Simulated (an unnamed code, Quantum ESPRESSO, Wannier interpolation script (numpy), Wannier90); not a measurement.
# Turning the moments of free-standing square Co monolayer, spacing 2.65 A

The moments of free-standing square Co monolayer, spacing 2.65 A are set along different axes. Does the Hall vector follow them, and does its size change?

Main program and level: unnamed code; PBE, plane waves, spinors with spin–orbit coupling; Wannier interpolation.

### 1. The structure

The cell holds 1 atom: 1 Co. Its edges and angles: a = 2.650 Å, b = 2.650 Å, c = 14.000 Å, α = 90.0°, β = 90.0°, γ = 90.0°. model lattice. Vacuum lies along c.

 

### 2. The state with spin–orbit coupling, the unnamed code

Anomalous and spin Hall currents need spin–orbit coupling here, so the states are spinors from the start. The run fixes the density and the energy scale for the windows of the Wannier step. With the coupling on, the direction of the moments lowers the symmetry and decides which components may be finite. A path through the zone is solved too, as a test for the model.

Starting order: parallel moments, majority spin along (0.00, 0.00, 1.00).

File input.yaml:

```yaml
crystal:
  lattice:
    - [2.65, 0.0, 0.0]
    - [0.0, 2.65, 0.0]
    - [0.0, 0.0, 14.0]
  atoms:
    - { symbol: Co, position: [0.0, 0.0, 0.5], spin: 2.0, spin_axis: [0.0, 0.0, 1.0] }
kpoints:
  mp_grid: { grid: [8, 8, 1] }
  band_path:
    path: [[0.0, 0.0, 0.0], [0.0, 0.5, 0.0], [0.5, 0.5, 0.0], [0.0, 0.0, 0.0]]
    npoints: 15
scf:
  occupations: { method: fermi_dirac, width: 0.05 }
  n_extra_bands: 11
  max_iter: 120
hamiltonian:
  xc: pbe
  pseudopotentials: { kind: nc_fr }
magnetization:
  noncollinear: true
  spin_orbit: true
basis:
  ecutwfc: 1040.0
output:
  write_bands: true
  eigenvalues: true
checkpoint:
  write: ck
```

Started as:

```
> dft run input.yaml --threads 2 --pin off --max-ram 6144MiB --backend cpu --events-out ev --progress --plain --runs-dir out
```

Numbers of over 12 decimals in the logs are rounded to 6 here.

Output:

```text
Warning: basis.ecutwfc = 1040 eV is below the records' recommended 1306.14654 eV, and the density's cutoff is lower with it unless basis.ecutrho_ratio is high enough to keep the records' density cutoff: compare with a run at a higher cutoff
scf.n_extra_bands = 11 over 17 filled bands (N_el = 17.0): the run solves 28 bands
Engine: dft, aarch64-unknown-linux-gnu
Pseudopotentials: kind: nc_fr
[...]
k-point 0: bands = [... 13 lower, -3.5379, -3.4762, -3.3204, -2.1170, -1.5582, -1.4790, -0.9092, -0.7881, ... 7 higher]
  k-point 1: bands = [... 13 lower, -3.5604, -3.5551, -3.2093, -2.0314, -1.9365, -1.5006, -0.7438, -0.4455, ... 7 higher]
  k-point 2: bands = [... 13 lower, -3.7551, -3.5281, -2.8550, -2.4383, -1.8131, -1.4665, -0.9983, 0.7372, ... 7 higher]
  k-point 14: bands = [... 13 lower, -2.5489, -2.5023, -2.4068, -1.1989, -0.6302, 3.8541, 3.9315, 3.9753, ... 7 higher]
[key lines of the parts left out:]
SCF converged after 11 iterations
Magnetization: |M| = 2.1512 μB,  M = (+0.0000, -0.0000, +2.1512) μB
Free energy (F): -4161.326122 eV
Fermi energy:    -1.797624 eV
```

Run time: 36 s. Hardware: 2 threads of Arm Neoverse V2, shared host; peak memory 0.88 GiB; 71 s of CPU time.

Numbers from this step:

| Item | Value |
| --- | --- |
| Fermi energy | -1.798 eV |
| magnetization | 2.151 μB |

The run ends ferromagnetic, in the typed pattern.

The cutoff lies under the one recommended for these potentials, to save time; total energies need not be converged at it.

### 3. The Wannier set

Hall sums need up to millions of k-points, far too many to solve directly. Wannier functions carry the Hamiltonian from a coarse mesh to any point. States in the frozen window are kept exactly on the mesh, and the wide outer window gives the s and p orbitals states to project on.

Trial orbitals: Co 4s, Co 4p and Co 3d (18 spinor functions). The windows are counted from the Fermi energy of the run before: outer to 38.0 eV above it, frozen to 3.0 eV.

input.yaml, the sections that differ from step 2:

```yaml
kpoints:
  mp_grid: { grid: [8, 8, 1] }
checkpoint:
  read: ck
  post_process_only: true
output:
  wannier:
    kmesh: [5, 5, 1]
    projections:
      - { species: Co, l: s, shell: 4 }
      - { species: Co, l: p, shell: 4 }
      - { species: Co, l: d, shell: 3 }
    seedname: w
    disentanglement: { window: [-6.61, 36.2], frozen_window: [-6.61, 1.2] }
# crystal, scf, hamiltonian, magnetization, basis: as in step 2
```

Output:

```text
[...]
Co: the file doesn't list 4p, so it is added from the neutral free atom
[...]
Crystal: 1 atoms, lattice volume = 98.315 Å³
Basis set: ecut = 1040 eV, 7417 PW (Γ)
Bands: 28, of which v1, the nominal top of the filled ones, is band 17 counted from 1 (16 counted from 0)
Symmetry: 8 space group operations + 8 with time reversal
[...]
k-points: 15 of 64 (time reversal used)
[...]
--- Band table (eV; the first three rows and the last of 15) ---
  k-point 0: bands = [... 13 lower, -3.5379, -3.4762, -3.3204, -2.1170, -1.5582, -1.4790, -0.9092, -0.7881, ... 7 higher]
  k-point 1: bands = [... 13 lower, -3.5604, -3.5551, -3.2093, -2.0314, -1.9365, -1.5006, -0.7438, -0.4455, ... 7 higher]
  k-point 2: bands = [... 13 lower, -3.7551, -3.5281, -2.8550, -2.4383, -1.8131, -1.4665, -0.9983, 0.7372, ... 7 higher]
  k-point 14: bands = [... 13 lower, -2.5489, -2.5023, -2.4068, -1.1989, -0.6302, 3.8541, 3.9315, 3.9753, ... 7 higher]
[key lines of the parts left out:]
Magnetization: |M| = 2.1512 μB,  M = (-0.0000, -0.0000, +2.1512) μB
Free energy (F): -4161.326122 eV
Fermi energy:    -1.797624 eV
```

Run time: 3.6 min. Hardware: 2 threads; peak memory 1.9 GiB; 7.1 min of CPU time.

The run warns that some states missed the solver's threshold; the test on the path below shows whether that reached the model.

The run wrote the overlaps, projections and energies for the next step.

### 4. Interpolation on dense meshes

The Berry curvature peaks sharply where spin–orbit coupling splits states near the Fermi energy, so the sum is repeated on finer meshes, and a temperature smooths the occupation step.

A script picks the subspace from the projections, lowers the spread by a short descent, and takes spin and orbital operators from the orthonormalised projections. Pairs of states closer than 0.02 eV are damped in the spin and orbital sums (the key broadening serves the optics alone). Meshes are rounded to multiples of the Wannier mesh, and the results are averaged over the point group, which imposes its zeros and equalities. The tops of the windows are set anew from the energies on the Wannier mesh. The cell holds 14.0 Å along the normal, vacuum included. Logs give S/cm of that cell; tables and results give the sheet's conductance, and components with a current or field along the normal have no meaning. The axis is that of the majority spin, which the programs print as a positive magnetization.

File berry.in:

```
seed = w
model = projections
fermi_energy = -1.79762
temperature = 300
threads = 2
electrons = 9
moments = 0.000 -0.000 2.082
meshes = 60 60 1  130 130 1  200 200 1
reduce_mesh = true
outer_window = -6.61 36.17
frozen_window = -6.61 1.20
subspace_iterations = 15
spread_steps = 150
start = atomic
broadening = 0.1
plane = -0.5 -0.5 -0.0  1 0 0  0 1 0
plane_points = 61
node_window = 0.2
node_mesh = 14
tight_binding_limit = true
bands_file = bands.tsv
path = 0 0 0  0 0.5 0  0.5 0.5 0  0 0 0
check_window = 1.5
```

Started as:

```
> python berry.py berry.in
```

Output:

```text
Wannier interpolation of Berry-phase quantities

 bands 124, functions 18, k-points 25 (5 5 1), neighbours 6
 states in the outer window: 102 to 115; frozen: 10 to 14
 subspace: Omega_I = 13.0173 A^2 after 15 iterations; least singular value of the projections 1.37e-01; spread descent 42 steps; share on the trial orbitals 0.9615
 total spread 20.8555 A^2
   n      centre (A)                     spread (A^2)
   1    0.0000    0.0000    6.9997     1.7387
   2    0.0000    0.0000    6.9990     1.7704
   3    0.0000    0.0000    7.0003     2.5182
   4    0.0000    0.0000    7.0011     2.6171
   5    0.0000    0.0000    7.0000     1.7771
   6    0.0000    0.0000    7.0000     1.8433
[...]
sums are averaged over 16 operations of the point group (8 with time reversal)
 Fermi level of the model for 9 electrons at 300 K: -1.7546 eV (+43 meV from the typed one)

 bands on the path within 1.5 eV of the Fermi level: miss against the run's own, r.m.s. 22.8 meV, largest 174 meV (530 levels)
 model ready after 2 s

 anomalous Hall conductivity at the Fermi level (S/cm)
   mesh            T = 0: yz          zx          xy    |  T: yz          zx          xy       seconds   points summed
   60   60    1          0.0         0.0        78.6  |         0.0         0.0        81.1       0.9      3600
  130  130    1          0.0         0.0        74.6  |         0.0         0.0        82.0       0.7      2625
  200  200    1          0.0         0.0        79.9  |         0.0         0.0        81.5       1.4      5775
 mesh 60 60 1: spin Hall z:xy x:yz y:zx      35.6      -0.3       0.9; orbital     499.0     -59.6      96.1; Nernst   0.000   0.000  -0.311
 mesh 130 130 1: spin Hall z:xy x:yz y:zx      34.4      -0.3       1.2; orbital     500.1     -59.6      95.1; Nernst   0.000   0.000  -0.306
 mesh 200 200 1: spin Hall z:xy x:yz y:zx      35.0      -0.3       1.1; orbital     499.6     -59.6      95.7; Nernst   0.000   0.000  -0.299
 without the off-diagonal position elements, mesh 130 130 1, at T:         0.0         0.0        84.1
 largest part removed by the averaging on the shifted mesh 60 60 1 (noise of model and mesh): ahc 0, shc 0, ohc 1

 at the Fermi level, T = 300 K: states below 9.000, density of states 2.517 /eV a cell
 anomalous Nernst conductivity yz zx xy (A/(m K)):     0.000     0.000    -0.299
 plasma energies xx yy zz (eV):    3.647    3.647    0.000
 spin moment of the model (muB):    0.000    0.000    2.114
 orbital moment about the atoms (muB):   0.0000   0.0000   0.1647
 spin Hall conductivity ((hbar/e) S/cm); rows current, columns field
   x         0.0        0.0        0.0
             0.0        0.0       -0.3
             0.0       -1.1        0.0
   y         0.0        0.0        0.3
             0.0        0.0        0.0
             1.1        0.0        0.0
   z         0.0       35.0        0.0
           -35.0        0.0        0.0
             0.0        0.0        0.0
 orbital (atom-centred) Hall conductivity ((hbar/e) S/cm); rows current, columns field
   x         0.0        0.0        0.0
             0.0        0.0      -59.6
             0.0      -95.7        0.0
   y         0.0        0.0       59.6
             0.0        0.0        0.0
            95.7        0.0        0.0
   z         0.0      499.6        0.0
          -499.6        0.0        0.0
             0.0        0.0        0.0
[...]
curvature map on 61 x 61 points: largest |Omega| x y z (A^2)        0.0        0.0       37.9

 touching points of neighbouring bands within 0.2 eV: 10 found (0 s; the search isn't exhaustive)
    k (fractional)              lower band  E-EF (eV)  Chern number
  -0.2576  -0.1410   0.0000       10       0.033 line or unresolved
  -0.1410  -0.2576   0.0000       10       0.033 line or unresolved
   0.1555   0.2220   0.0000       10      -0.015 line or unresolved
   0.2220   0.1555   0.0000       10      -0.015 line or unresolved
  -0.1195   0.3139   0.0000       10       0.118 line or unresolved
   0.3153  -0.1190   0.0000       10       0.120 line or unresolved
  -0.1937   0.1713   0.0000       10      -0.041 line or unresolved
   0.1713  -0.1937   0.0000       10      -0.041 line or unresolved
  -0.4202  -0.0512   0.0000        8       0.101 line or unresolved
  -0.0512  -0.4202   0.0000        8       0.101 line or unresolved

 done after 7 s
```

Wall time 7.2 s (2 threads); peak memory 0.23 GiB; 11 s of CPU time.

Counting electrons on the dense mesh moves the Fermi energy by +43 meV from the typed one; the mesh and smearing of the self-consistent run and the miss of the model all enter. All sums of the script use the moved value.

The model follows the run's bands within 1.5 eV of the Fermi energy to 23 meV r.m.s. and 174 meV at worst, inside the 50 and 400 meV that were set as limits.

On the meshes from coarse to fine the Hall conductance at 300 K reads 0.293, 0.296 and 0.294 e²/h. The last step changes it by under 1 %, so at the Fermi energy the sum has settled for this model.

On the meshes from coarse to fine the spin Hall component z:xy at 300 K reads 0.129, 0.124 and 0.126 (hbar/e) e²/h. The last step changes it by about 2 %, so at the Fermi energy the sum has settled for this model.

T = 300 K, mesh [200, 200, 1]. The anomalous Hall conductivity, xy by shift of the Fermi energy, zero at the neutral filling:

shift of the Fermi energy (eV), anomalous Hall conductivity, xy (e²/h) and a bar from the least value:
```
    -1.50      -0.22 ###################
    -1.35      -0.21 ###################
    -1.20      -0.25 ##################
    -1.05      -0.23 ##################
    -0.95      -0.30 ##################
    -0.80      -1.23 #########
    -0.65      -2.22 
    -0.50      -0.56 ###############
    -0.35      -0.09 ####################
    -0.20       0.10 ######################
    -0.05       0.23 #######################
     0.00       0.29 #######################
     0.05       0.38 ########################
     0.20       0.26 #######################
     0.35       0.48 #########################
     0.50       1.01 ##############################
     0.65       0.30 #######################
     0.80       0.15 ######################
     0.95       0.08 #####################
     1.05      -0.08 ####################
     1.20       0.06 #####################
     1.35       0.05 #####################
     1.50       0.05 #####################
```

T = 300 K, mesh [200, 200, 1]. Spin Hall conductivity, z:xy against shift of the Fermi energy, zero at the neutral filling:

| shift of the Fermi energy (eV) | spin Hall conductivity, z:xy ((hbar/e) e²/h) |
| --- | --- |
| -1.50 | 0.027 |
| -1.40 | 0.006 |
| -1.30 | -0.016 |
| -1.20 | -0.044 |
| -1.10 | -0.091 |
| -1.00 | -0.216 |
| -0.90 | -0.291 |
| -0.80 | -0.627 |
| -0.65 | -1.07 |
| -0.55 | -0.398 |
| -0.45 | -0.14 |
| -0.35 | -0.077 |
| -0.25 | -0.041 |
| -0.15 | 0.033 |
| -0.05 | 0.093 |
| 0.00 | 0.126 |
| 0.05 | 0.164 |
| 0.15 | 0.202 |
| 0.25 | -0.145 |
| 0.35 | 0.199 |
| 0.45 | 0.669 |
| 0.55 | 0.359 |
| 0.65 | 0.174 |
| 0.80 | 0.096 |
| 0.90 | 0.073 |
| 1.00 | 0.077 |
| 1.10 | 0.065 |
| 1.20 | 0.044 |
| 1.30 | 0.039 |
| 1.40 | 0.036 |
| 1.50 | 0.033 |

### 5. SCF on spinors, the unnamed code

The moments are set along another axis, and the chain is run anew.

Starting order: parallel moments, majority spin along (1.00, 0.00, 0.00).

input.yaml, the sections that differ from step 3:

```yaml
crystal:
  lattice:
    - [2.65, 0.0, 0.0]
    - [0.0, 2.65, 0.0]
    - [0.0, 0.0, 14.0]
  atoms:
    - { symbol: Co, position: [0.0, 0.0, 0.5], spin: 2.0, spin_axis: [1.0, 0.0, 0.0] }
kpoints:
  mp_grid: { grid: [8, 8, 1] }
  band_path:
    path: [[0.0, 0.0, 0.0], [0.0, 0.5, 0.0], [0.5, 0.5, 0.0], [0.0, 0.0, 0.0]]
    npoints: 15
output:
  write_bands: true
  eigenvalues: true
checkpoint:
  write: ck
# scf, hamiltonian, magnetization, basis: as in step 3
```

Started as:

```
> dft run input.yaml --threads 2 --pin off --max-ram 6144MiB --backend cpu --events-out ev --progress --plain --runs-dir out
```

Output:

```text
[...]
Crystal: 1 atoms, lattice volume = 98.315 Å³
Basis set: ecut = 1040 eV, 7417 PW (Γ)
Bands: 28, of which v1, the nominal top of the filled ones, is band 17 counted from 1 (16 counted from 0)
Symmetry: 4 space group operations + 4 with time reversal
[...]
k-points: 25 of 64
Projection manifold: j_resolved (fully-relativistic pseudo-atomic orbitals)
[...]
k-point 0: bands = [... 13 lower, -3.5626, -3.4770, -3.3086, -2.1254, -1.5174, -1.5107, -0.9090, -0.7874, ... 7 higher]
  k-point 1: bands = [... 13 lower, -3.6125, -3.5216, -3.2024, -2.0559, -1.9091, -1.5025, -0.7413, -0.4453, ... 7 higher]
  k-point 2: bands = [... 13 lower, -3.7769, -3.5216, -2.8519, -2.4387, -1.8097, -1.4681, -0.9950, 0.7375, ... 7 higher]
  k-point 24: bands = [... 13 lower, -2.5326, -2.4713, -2.4437, -1.1970, -0.6311, 3.8800, 3.8827, 4.0235, ... 7 higher]
[key lines of the parts left out:]
SCF converged after 11 iterations
Magnetization: |M| = 2.1524 μB,  M = (+2.1524, -0.0000, +0.0000) μB
Free energy (F): -4161.327196 eV
Fermi energy:    -1.801650 eV
```

Elapsed: 46 s, on 2 threads; peak memory 0.96 GiB.

Numbers from this step:

```
Fermi energy  : -1.802 eV
magnetization : 2.152 μB
```

The run ends ferromagnetic, in the typed pattern.

(Continued in part 2 of 2.)

[Logs and program files are shortened in this print: banners, set-up blocks, solver, clock and traceback lines can be left out without a mark of their own.]

[Logs are printed without paths, hosts, clocks, repeated set-up lines and the standing remarks that a program may print on its own settings, such as how far it seeks lower states.]

[Hosts, paths, dates, database ids (printed as entryN), source tags and the programs' standing remarks are cut or masked in the printed files.]

[Where a cell is said to come from a database of computed structures, the database is the Materials Project.]

[Lattice constants of own cells that a recipe calls measured were typed without a cited source.]

[This study's Quantum ESPRESSO runs used version 7.5.]
